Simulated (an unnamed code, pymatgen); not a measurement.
## CoAgS2: diffraction from a script

Wanted: positions, intensities and indices of the lines of CoAgS2. A made-up structure: cell and coordinates come from a PBE relaxation of a made-up starting structure.

Library: pymatgen 2026.9.24; kinematic powder X-ray diffraction, neutral independent atoms without anomalous dispersion, Lorentz-polarisation factor of an unpolarised beam without monochromator. For the neutron runs: kinematic powder neutron diffraction, constant wavelength, bound coherent scattering lengths of natural elements, Lorentz factor 1/(sin² θ cos θ), nuclear scattering alone.

## Run 1: Co Kα (mean) X-rays, λ = 1.79026 Å

File run.py:

```python
from pymatgen.analysis.diffraction.xrd import XRDCalculator
from pymatgen.core import Lattice, Structure

s = Structure.from_spacegroup(
    "P6_3/mmc", Lattice.hexagonal(3.37348, 14.15254),
    ["Ag", "Co", "S"],
    [[1/3, 2/3, 0.25],
     [0, 0, 0],
     [1/3, 2/3, 0.08008]], tol=1e-3)
print(s.composition.formula, "|", len(s), "sites | density %.3f g/cm^3" % s.density)
calc = XRDCalculator(wavelength="CoKa")
pat = calc.get_pattern(s, two_theta_range=(10, 110))
print("2theta      d       I   hkl x multiplicity")
for tt, d, i, hkls in zip(pat.x, pat.d_hkls, pat.y, pat.hkls):
    if i >= 2:
        print("%7.3f %7.4f %7.2f  " % (tt, d, i) + " ".join("(" + " ".join(map(str, h["hkl"])) + ")x%d" % h["multiplicity"] for h in hkls))
```

```console
$ python run.py
```

```text
Co2 Ag2 S4 | 8 sites | density 5.498 g/cm^3
2theta      d       I   hkl x multiplicity
 29.310  3.5381   39.68  (0 0 0 4)x2
 35.684  2.9215    2.54  (1 0 -1 0)x6
 36.462  2.8612  100.00  (1 0 -1 1)x12
 38.717  2.7004   54.83  (1 0 -1 2)x12
 42.248  2.4838    7.05  (1 0 -1 3)x12
 44.604  2.3588    7.93  (0 0 0 6)x2
 52.249  2.0329   37.95  (1 0 -1 5)x12
 58.384  1.8353   35.73  (1 0 -1 6)x12
 60.794  1.7691    4.25  (0 0 0 8)x2
 64.104  1.6867   33.74  (2 -1 -1 0)x6
 65.152  1.6625   15.85  (1 0 -1 7)x12
 72.017  1.5226   18.35  (2 -1 -1 4)x12
 76.055  1.4530   11.21  (2 0 -2 1)x12
 77.468  1.4306    7.00  (2 0 -2 2)x12
 81.448  1.3720    8.09  (2 -1 -1 6)x12
 87.193  1.2981    8.94  (2 0 -2 5)x12
 89.303  1.2737    5.75  (1 0 -1 10)x12
 92.237  1.2419   10.53  (2 0 -2 6)x12
 94.319  1.2208    8.13  (2 -1 -1 8)x12
 98.224  1.1840    6.26  (2 0 -2 7)x12
 98.750  1.1794    4.07  (0 0 0 12)x2
 98.966  1.1775    8.16  (1 0 -1 11)x12
108.800  1.1009   13.42  (3 -1 -2 1)x24
```

Time and hardware: 0.81 s on 4 threads of AMD EPYC 9B45 (Zen 5), on a shared host, peak memory 0.21 GiB.

23 lines are printed; the strongest is 101 at 36.46° (d = 2.861 Å).

## Run 2: neutrons of λ = 2.52 Å

POSCAR:

```
sample
1.0
    3.3734756200     0.0000000000     0.0000000000
   -1.6867378100     2.9215155800     0.0000000000
    0.0000000000     0.0000000000    14.1525388100
Ag Co S
2 2 4
Direct
0.33333333 0.66666667 0.25000000
0.66666667 0.33333333 0.75000000
0.00000000 0.00000000 0.00000000
0.00000000 0.00000000 0.50000000
0.33333333 0.66666667 0.08008000
0.66666667 0.33333333 0.58008000
0.66666667 0.33333333 0.91992000
0.33333333 0.66666667 0.41992000
```

Contents of run.py:

```python
from pymatgen.analysis.diffraction.neutron import NDCalculator
from pymatgen.core import Structure

s = Structure.from_file("POSCAR")
print(s.composition.formula, "|", len(s), "sites | density %.3f g/cm^3" % s.density)
calc = NDCalculator(wavelength=2.52, debye_waller_factors={"Ag": 0.6, "Co": 0.72, "S": 0.88})
pat = calc.get_pattern(s, two_theta_range=(10, 120))
print("2theta      d       I   hkl x multiplicity")
for tt, d, i, hkls in zip(pat.x, pat.d_hkls, pat.y, pat.hkls):
    if i >= 0.5:
        print("%7.3f %7.4f %7.2f  " % (tt, d, i) + " ".join("(" + " ".join(map(str, h["hkl"])) + ")x%d" % h["multiplicity"] for h in hkls))
```

```console
$ python run.py
```

```text
Co2 Ag2 S4 | 8 sites | density 5.498 g/cm^3
2theta      d       I   hkl x multiplicity
 41.724  3.5381   15.85  (0 0 0 4)x2
 51.098  2.9215   10.12  (1 0 -1 0)x6
 52.256  2.8612  100.00  (1 0 -1 1)x12
 55.627  2.7004   24.84  (1 0 -1 2)x12
 64.577  2.3588   17.19  (0 0 0 6)x2
 76.604  2.0329   63.13  (1 0 -1 5)x12
 86.716  1.8353   57.79  (1 0 -1 6)x12
 90.835  1.7691    3.23  (0 0 0 8)x2
 96.663  1.6867   75.98  (2 -1 -1 0)x6
 98.557  1.6625   36.89  (1 0 -1 7)x12
111.695  1.5226   26.67  (2 -1 -1 4)x12
112.742  1.5133    1.15  (1 0 -1 8)x12
119.212  1.4608    3.95  (2 0 -2 0)x6
```

It took 0.98 s on 4 threads of AMD EPYC 9B45 (Zen 5), with other jobs on the host, peak memory 0.21 GiB.

13 lines are printed; the strongest is 101 at 52.26° (d = 2.861 Å).

**Reading.** The cell of run 1 is hexagonal, P6_3/mmc. In the true structure no condition holds for general hkl: the lattice is primitive. Further conditions: hhl: l=2n (conditions on zones mark glide planes, those on rows screw axes). Absences alone leave P31c, P-31c, P6_3mc, P-62c and P6_3/mmc; intensities must choose among them. pymatgen writes hexagonal indices with four numbers and prints one member of each family of equal d, which need not be the member that the centring allows; its multiplicities count absent members too.

[Logs are printed without paths, hosts, clocks, repeated set-up lines and the standing remarks that a program may print on its own settings, such as how far it seeks lower states.]

[A formula made up here can match a known compound.]
